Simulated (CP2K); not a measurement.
## Near-edge X-ray absorption of hexafluorobenzene by TDDFT

Aim: the absorption lines of gas-phase hexafluorobenzene (C K edge), atom by atom, and how they depend on functional, basis and the core-level correction.

Method: linear-response TDDFT with core-valence separation, all-electron GAPW, in CP2K 2026.2.

## 1. The starting structure

Bond lengths: F1–C2 1.340 Å, C2–C3 1.390 Å, C3–F4 1.340 Å, C3–C5 1.390 Å, C5–F6 1.340 Å, C5–C7 1.390 Å, C7–F8 1.340 Å, C7–C9 1.390 Å, C9–F10 1.340 Å, C2–C11 1.390 Å, C9–C11 1.390 Å, C11–F12 1.340 Å. Angles: F1–C2–C3 120.0°, F1–C2–C11 120.0°, C3–C2–C11 120.0°, C2–C3–F4 120.0°, C2–C3–C5 120.0°, F4–C3–C5 120.0°, C3–C5–F6 120.0°, C3–C5–C7 120.0°, F6–C5–C7 120.0°, C5–C7–F8 120.0°, C5–C7–C9 120.0°, F8–C7–C9 120.0°, C7–C9–F10 120.0°, C7–C9–C11 120.0°.

## 2. Relaxing the start structure

The start structure is a rough guess, built from the bonding pattern.

File run.inp:

```
&GLOBAL
  PROJECT mol
  RUN_TYPE GEO_OPT
  PRINT_LEVEL LOW
  PREFERRED_DIAG_LIBRARY SCALAPACK
&END GLOBAL
&MOTION
  &GEO_OPT
    OPTIMIZER BFGS
    MAX_ITER 60
    MAX_FORCE 6.0E-4
    MAX_DR 6.0E-3
    RMS_DR 3.0E-3
  &END GEO_OPT
&END MOTION
&FORCE_EVAL
  &DFT
    BASIS_SET_FILE_NAME BASIS_MOLOPT_UZH
    POTENTIAL_FILE_NAME POTENTIAL_UZH
    CHARGE 0
    &MGRID
      CUTOFF 320
      REL_CUTOFF 40
    &END MGRID
    &SCF
      EPS_SCF 1.0E-6
      MAX_SCF 60
    &END SCF
    &XC
      &XC_FUNCTIONAL PBE
      &END XC_FUNCTIONAL
    &END XC
  &END DFT
  &SUBSYS
    &CELL
      ABC 13 13 13
      PERIODIC XYZ
    &END CELL
    &TOPOLOGY
      &CENTER_COORDINATES
      &END CENTER_COORDINATES
    &END TOPOLOGY
    &COORD
      F     2.668400    0.560400    0.129300
      C     1.358500    0.285300    0.065800
      C     0.928500   -1.034000   -0.010700
      F     1.823700   -2.031000   -0.020900
      C    -0.430100   -1.319300   -0.076500
      F    -0.844700   -2.591400   -0.150200
      C    -1.358500   -0.285300   -0.065800
      F    -2.668400   -0.560400   -0.129200
      C    -0.928500    1.034000    0.010700
      F    -1.823700    2.031000    0.021000
      C     0.430100    1.319300    0.076500
      F     0.844700    2.591400    0.150100
    &END COORD
    &KIND F
      BASIS_SET TZV2P-MOLOPT-PBE-GTH-q7
      POTENTIAL GTH-PBE-q7
    &END KIND
    &KIND C
      BASIS_SET TZV2P-MOLOPT-PBE-GTH-q4
      POTENTIAL GTH-PBE-q4
    &END KIND
  &END SUBSYS
&END FORCE_EVAL
```

Command:

```sh
$ OMP_NUM_THREADS=4 cp2k.psmp -i run.inp -o run.out
```

Numbers of over 12 decimals in the logs are rounded to 6 here.

The program printed:

```text
 [... set-up and first SCF ...]
    13 DIIS/Diag.  0.73E-06    1.0     0.00000021      -179.5107284217 -1.87E-11
  *** SCF run converged in    13 steps ***
  Electronic density on regular grids:        -66.0000049873       -0.0000049873
  Core density on regular grids:               65.9999999975       -0.0000000025
  Total charge density on r-space grids:       -0.0000049898
  Total charge density g-space grids:          -0.0000049898
  Overlap energy of the core charge distribution:               1.52845e-06
[...]
Total charge density on r-space grids:       -0.0000106387
  Total charge density g-space grids:          -0.0000106387
  Overlap energy of the core charge distribution:               1.35173e-06
  Self energy of the core charge distribution:               -466.109976
  Core Hamiltonian energy:                                    133.579360
  Hartree energy:                                             191.351245
  Exchange-correlation energy:                                -38.332015
  Total energy:                                              -179.511385
 ENERGY| Total FORCE_EVAL ( QS ) energy [hartree]           -179.511385
```

It took 7.2 min on 4 threads of Arm Neoverse V1, shared host; peak memory 1.3 GiB.

The optimisation converged. Bond lengths (Å): F1–C2 1.344, C2–C3 1.394, C2–C11 1.396, C3–F4 1.346, C3–C5 1.396, C5–F6 1.341, C5–C7 1.395, C7–F8 1.344, C7–C9 1.394, C9–F10 1.346, C9–C11 1.396, C11–F12 1.341.

## 3. C K edge, PBEh(45%), aug-cc-pVDZ

One atom of each bonding pattern is excited: C2 (bonded to 2 C and F), counted 6 times.

File run.inp:

```
&GLOBAL
  PROJECT mol
  RUN_TYPE ENERGY
  PRINT_LEVEL LOW
  PREFERRED_DIAG_LIBRARY SCALAPACK
&END GLOBAL
&FORCE_EVAL
  &DFT
    BASIS_SET_FILE_NAME EMSL_BASIS_SETS
    POTENTIAL_FILE_NAME POTENTIAL
    AUTO_BASIS RI_XAS MEDIUM
    CHARGE 0
    &MGRID
      CUTOFF 300
      REL_CUTOFF 50
      NGRIDS 5
    &END MGRID
    &QS
      METHOD GAPW
    &END QS
    &POISSON
      PERIODIC NONE
      PSOLVER WAVELET
    &END POISSON
    &SCF
      SCF_GUESS ATOMIC
      EPS_SCF 1.0E-07
      MAX_SCF 60
    &END SCF
    &XC
      &XC_FUNCTIONAL
        &HYB_GGA_XC_PBEH
          _BETA 0.45
        &END HYB_GGA_XC_PBEH
      &END XC_FUNCTIONAL
      &HF
        FRACTION 0.45
        &MEMORY
          MAX_MEMORY 6000
        &END MEMORY
      &END HF
    &END XC
    &XAS_TDP
      &DONOR_STATES
        DEFINE_EXCITED BY_INDEX
        ATOM_LIST 2
        STATE_TYPES 1s
        N_SEARCH 12
        LOCALIZE
      &END DONOR_STATES
      TAMM_DANCOFF T
      N_EXCITED 30
      GRID C 150 200
      &KERNEL
        RI_REGION 3
        &XC_FUNCTIONAL
          &HYB_GGA_XC_PBEH
            _BETA 0.45
          &END HYB_GGA_XC_PBEH
        &END XC_FUNCTIONAL
        &EXACT_EXCHANGE
          FRACTION 0.45
        &END EXACT_EXCHANGE
      &END KERNEL
    &END XAS_TDP
    &LOCALIZE
    &END LOCALIZE
  &END DFT
  &SUBSYS
    &CELL
      ABC 14 14 14
      PERIODIC NONE
    &END CELL
    &TOPOLOGY
      &CENTER_COORDINATES
      &END CENTER_COORDINATES
    &END TOPOLOGY
    &COORD
      F     2.673452    0.571479    0.131308
      C     1.362255    0.285569    0.066448
      C     0.938810   -1.040184   -0.015749
      F     1.843324   -2.036675   -0.040917
      C    -0.426774   -1.321030   -0.077244
      F    -0.850240   -2.592232   -0.139889
      C    -1.362168   -0.285549   -0.066427
      F    -2.673280   -0.571605   -0.131436
      C    -0.938848    1.040241    0.015584
      F    -1.843470    2.036641    0.041338
      C     0.426785    1.321055    0.077043
      F     0.850153    2.592289    0.139942
    &END COORD
    &KIND F
      BASIS_SET aug-cc-pVDZ
      POTENTIAL ALL
    &END KIND
    &KIND C
      BASIS_SET aug-cc-pVDZ
      POTENTIAL ALL
    &END KIND
  &END SUBSYS
&END FORCE_EVAL
```

The program printed:

```text
[banner, memory and clock lines left out]
 [... set-up lines ...]
 [... banner ...]
 TOTAL NUMBERS AND MAXIMUM NUMBERS
  Total number of            - Atomic kinds:                                   2
                             - Atoms:                                         12
                             - Shell sets:                                    96
                             - Shells:                                       108
                             - Primitive Cartesian functions:                204
                             - Cartesian basis functions:                    300
                             - Spherical basis functions:                    276
  Maximum angular momentum of the orbital basis functions:                     2
 SCF PARAMETERS         Density guess:                                    ATOMIC
                        max_scf:                                              60
                        max_scf_history:                                       0
                        max_diis:                                              4
                        eps_scf:                                        1.00E-07
                        eps_scf_history:                                0.00E+00
                        eps_diis:                                       1.00E-01
                        eps_eigval:                                     1.00E-05
                        level_shift [a.u.]:                             0.000000
                        Mixing method:                           DIRECT_P_MIXING
                        No outer SCF
 Extrapolation method: initial_guess
 Number of electrons:                                                         90
 Number of occupied orbitals:                                                 45
 Number of molecular orbitals:                                                45
 Number of orbital functions:                                                276
 Number of independent orbital functions:                                    276
 SCF WAVEFUNCTION OPTIMIZATION
  Step     Update method      Time    Convergence         Total energy    Change
     1 P_Mix/Diag. 0.40E+00   23.2     2.03837192      -830.0802918572 -8.30E+02
     2 P_Mix/Diag. 0.40E+00    3.7     1.58939425      -828.5100924569  1.57E+00
     3 P_Mix/Diag. 0.40E+00    3.7     0.97951064      -827.7598587841  7.50E-01
     4 P_Mix/Diag. 0.40E+00    3.7     0.59855668      -827.3815401721  3.78E-01
     5 P_Mix/Diag. 0.40E+00    3.6     0.36448863      -827.1812776066  2.00E-01
     6 P_Mix/Diag. 0.40E+00    3.6     0.22156464      -827.0710664906  1.10E-01
     7 P_Mix/Diag. 0.40E+00    3.7     0.13450825      -827.0086506750  6.24E-02
     8 P_Mix/Diag. 0.40E+00    3.7     0.08154132      -826.9725914908  3.61E-02
     9 DIIS/Diag.  0.13E-02    3.6     0.04953998      -826.9514797131  2.11E-02
    10 DIIS/Diag.  0.34E-04    3.6     0.00011355      -826.9206181255  3.09E-02
    11 DIIS/Diag.  0.17E-04    3.7     0.00010157      -826.9206181333 -7.76E-09
    12 DIIS/Diag.  0.12E-04    3.7     0.00005484      -826.9206181336 -3.32E-10
    13 DIIS/Diag.  0.17E-05    3.7     0.00000392      -826.9206181341 -4.71E-10
    14 DIIS/Diag.  0.74E-06    3.6     0.00000130      -826.9206181341 -5.23E-12
    15 DIIS/Diag.  0.50E-06    3.7     0.00000165      -826.9206181341 -2.39E-12
    16 DIIS/Diag.  0.13E-06    3.7     0.00000015      -826.9206181341  9.09E-13
    17 DIIS/Diag.  0.46E-08    3.6     0.00000003      -826.9206181341 -3.41E-13
  *** SCF run converged in    17 steps ***
  Electronic density on regular grids:        -60.4449762738       29.5550237262
  Core density on regular grids:               90.0000000000        0.0000000000
  Hard and soft densities (Lebedev):         -386.3809967512     -356.8259793949
  Total Rho_soft + Rho1_hard - Rho1_soft      -89.9999936301
  Total charge density (r-space):               0.0000063699
  Total Rho_soft + Rho0_soft (g-space):         0.0000053727
  Overlap energy of the core charge distribution:               7.54027e-06
  Self energy of the core charge distribution:               -802.056818
  Core Hamiltonian energy:                                    -72.807653
  Hartree energy:                                             122.495126
  Exchange-correlation energy:                                -18.629439
  Hartree-Fock Exchange energy:                               -41.118893
  GAPW| Exc from hard and soft atomic rho1:                   -34.724326
  GAPW| local Eh = 1 center integrals:                         19.921377
  Total energy:                                              -826.920618
  !===========================================================================!
  !                              XAS TDP                                      !
  !    Starting TDDFPT driven X-rays absorption spectroscopy calculations     !
  !===========================================================================!
  # Create and initialize the XAS_TDP environment
 LOCALIZE| The spread relative to a set of orbitals is computed
 LOCALIZE| Orbitals to be localized: Those with index between          1 and       12
 LOCALIZE| Spread defined by the Berry phase operator
 LOCALIZE| Optimal unitary transformation generated by Jacobi algorithm
  XAS_TDP| Reference calculation: Restricted Closed-Shell Kohn-Sham
  XAS_TDP| Tamm-Dancoff Approximation (TDA): On
  XAS_TDP| Transition Dipole Representation: VELOCITY
  XAS_TDP| EPS_PGF_XAS: 1.0E-05 (= EPS_PGF_ORB)
  XAS_TDP| EPS_FILTER: 1.0E-10
  XAS_TDP| Radial Grid(s) Info: Kind,  na,  nr
                                   C, 150, 200
  XAS_TDP| RI Region's Radius:  3.00 Ang
  XAS_TDP| XC Kernel Functional(s) used for the kernel:
 [... set-up lines ...]
  XAS_TDP| Exact Exchange Kernel: Yes
  EXACT_EXCHANGE| Scale: 0.450
  EXACT_EXCHANGE| Potential : Coulomb
  EXACT_EXCHANGE| EPS_SCREENING: 1.0E-08
  XAS_TDP| Overlap matrix occupation:  1.00
  # Localizing core orbitals for better identification
    Spread Functional     sum_in -w_i ln(|z_in|^2)    sum_in w_i(1-|z_in|^2)
                          sum_in w_i(1-|z_in|^2)/n
    Initial Spread (Berry) :               125.2305347024      100.5339823624
                                             8.3778318635
    Localization by iterative Jacobi rotation
    Localization  for spin   1 converged in      4 iterations
    Spread Functional     sum_in -w_i ln(|z_in|^2)    sum_in w_i(1-|z_in|^2)
                          sum_in w_i(1-|z_in|^2)/n
    Total Spread (Berry) :                   0.8413287346        0.8406842019
                                             0.0700570168
  # Diagonalize localized MOs wrt the KS matrix in the subspace of each excited
    atom for better donor state identification.
  # Assign the relevant subset of the   12  lowest energy MOs to excited atoms
                    Associated    Associated        Distance to   MO spread (Ang^2)
  Spin  MO index    atom index     atom kind    MO center (Ang)   -w_i ln(|z_ij|^2)
     1         9             2             C          1.259E-04           2.756E-02
  # Integrating the xc kernel on the atomic grids ...
      Excited atom, natoms in RI_REGION:
                 2                    9
  # Computing the RI 3-center Coulomb integrals ...
  # Computing the RI 3-center Exchange integrals for batch    1(/   1) of 1 atoms of kind: C
  # Start of calculations for donor state of type 1s for atom   2 of kind C
    The following localized MO(s) have been associated with the donor state(s)
    based on the overlap with the components of a minimal STO basis:
                                             Spin   MO index     overlap(sum)
                                                1          9          0.98928
    The next best overlap for spin 1 is 0.00000 for MO with index    1
    Mulliken population analysis retricted to the associated MO(s) yields:
                                                  Spin  MO index     charge
                                                     1         9      0.989
    Calculations done:
    First singlet XAS excitation energy (eV):                284.163830
  !===========================================================================!
  !     End of TDDFPT driven X-rays absorption spectroscopy calculations      !
  !===========================================================================!
 ENERGY| Total FORCE_EVAL ( QS ) energy [hartree]           -826.920618
```

It took 90 s on 4 threads; peak memory 4.3 GiB.

276 basis functions. The leading line of an atom is its first one with 35 % of the strongest within 2.5 eV of its lowest line over the strength cut. The first lines with a strength over 0.0015, states within 0.01 eV together:

```
                             atom  energy (eV)  states  strength, one atom
C2 (bonded to 2 C and F), 6 alike       284.16       1              0.0582
                                        285.28       1              0.0264
                                        288.56       1              0.0148
                                        289.53       1              0.0021
                                        290.23       1              0.0086
                                        290.38       1              0.0046
                                        290.82       1              0.0031
```

On this uncorrected scale the thresholds (GW2X ionisation energy less its shift, from the run below) lie at C2 290.1 eV; lines above them are discretised continuum.

Broadened with Gaussians of full width 0.5 eV, alike atoms added (oscillator strength per eV; rows of zeros left out):

```
E (eV)    sum
283.50  0.005
283.75  0.099
284.00  0.487
284.25  0.603
284.50  0.189
284.75  0.028
285.00  0.125
285.25  0.294
285.50  0.175
285.75  0.026
286.00  0.001
288.00  0.005
288.25  0.057
288.50  0.159
288.75  0.115
289.00  0.025
289.25  0.012
289.50  0.024
289.75  0.023
290.00  0.068
290.25  0.142
290.50  0.112
290.75  0.132
291.00  0.195
291.25  0.151
291.50  0.084
291.75  0.092
292.00  0.057
292.25  0.051
292.50  0.211
292.75  0.277
293.00  0.102
293.25  0.022
293.50  0.040
293.75  0.108
294.00  0.105
```

## 4. GW2X correction, C K edge

Changed: GW2X switched on. The orbitals of the earlier run with this functional and basis are copied in, so most of the SCF is skipped.

run.inp, as its differences from that of step 3:

```diff
@@ -25,3 +25,3 @@
     &SCF
-      SCF_GUESS ATOMIC
+      SCF_GUESS RESTART
       EPS_SCF 1.0E-07
@@ -64,2 +64,4 @@
       &END KERNEL
+      &GW2X
+      &END GW2X
     &END XAS_TDP
```

The program printed:

```text
 [... SCF ...]
 Total energy:                                              -826.920618
 [...]
  # Start of calculations for donor state of type 1s for atom   2 of kind C
    The following localized MO(s) have been associated with the donor state(s)
    based on the overlap with the components of a minimal STO basis:
                                             Spin   MO index     overlap(sum)
                                                1          9          0.98928
    The next best overlap for spin 1 is 0.00000 for MO with index    1
    Mulliken population analysis retricted to the associated MO(s) yields:
                                                  Spin  MO index     charge
                                                     1         9      0.989
    - GW2X correction for donor MO with spin  1 and MO index    9:
                             iteration                convergence (eV)
                                     1                       11.248921
                                     2                        2.058751
                                     3                        0.026591
                                     4                        0.000004
      Final GW2X shift for this donor MO (eV):   5.755485
    Calculations done:
    First singlet XAS excitation energy (eV):                289.919314
    Ionization potentials for XPS (GW2X):                    295.840050
  !===========================================================================!
  !     End of TDDFPT driven X-rays absorption spectroscopy calculations      !
  !===========================================================================!
 ENERGY| Total FORCE_EVAL ( QS ) energy [hartree]           -823.823278
```

Run time: 35 s. Hardware: 4 threads; peak memory 4.6 GiB; 1.9 min of CPU time.

The closing ENERGY line (-823.823 Ha) differs from the SCF total energy (-826.921 Ha); it is printed after the GW2X step and isn't used here.

Against PBEh(45%) in aug-cc-pVDZ, the leading line moves by +5.76 eV, to 289.92 eV.

```
atom  GW2X shift (eV)  core ionisation energy (eV)  leading line (eV)  term value (eV)
  C2             5.76                       295.84             289.92             5.92
```

## 5. Another functional, C K edge

Changed: functional from PBEh(45%) to PBEh(60%).

run.inp, as its differences from that of step 3:

```diff
@@ -32,3 +32,3 @@
         &HYB_GGA_XC_PBEH
-          _BETA 0.45
+          _BETA 0.60
         &END HYB_GGA_XC_PBEH
@@ -36,3 +36,3 @@
       &HF
-        FRACTION 0.45
+        FRACTION 0.6
         &MEMORY
@@ -57,3 +57,3 @@
           &HYB_GGA_XC_PBEH
-            _BETA 0.45
+            _BETA 0.60
           &END HYB_GGA_XC_PBEH
@@ -61,3 +61,3 @@
         &EXACT_EXCHANGE
-          FRACTION 0.45
+          FRACTION 0.6
         &END EXACT_EXCHANGE
```

The program printed:

```text
 [... SCF ...]
 Total energy:                                              -826.932553
 [...]
  # Start of calculations for donor state of type 1s for atom   2 of kind C
    The following localized MO(s) have been associated with the donor state(s)
    based on the overlap with the components of a minimal STO basis:
                                             Spin   MO index     overlap(sum)
                                                1         11          0.99100
    The next best overlap for spin 1 is 0.00000 for MO with index    1
    Mulliken population analysis retricted to the associated MO(s) yields:
                                                  Spin  MO index     charge
                                                     1        11      0.991
    Calculations done:
    First singlet XAS excitation energy (eV):                288.132461
  !===========================================================================!
  !     End of TDDFPT driven X-rays absorption spectroscopy calculations      !
  !===========================================================================!
 ENERGY| Total FORCE_EVAL ( QS ) energy [hartree]           -826.932553
```

Wall time 86 s (4 threads); peak memory 4.2 GiB.

Against PBEh(45%) in aug-cc-pVDZ, the leading line moves by +3.97 eV, to 288.13 eV; the strength of C2's goes from 0.0582 to 0.0671. The next line of C2 over the strength cut lies 1.49 eV higher, against 1.12.

(Part 1 of 2 ends here.)

[Banner, clock and machine lines of the logs are left out without a mark of their own.]

[Logs are printed without paths, hosts, clocks, repeated set-up lines and the standing remarks that a program may print on its own settings, such as how far it seeks lower states.]

[Hosts, paths, dates, database ids (printed as entryN), source tags and the programs' standing remarks are cut or masked in the printed files.]
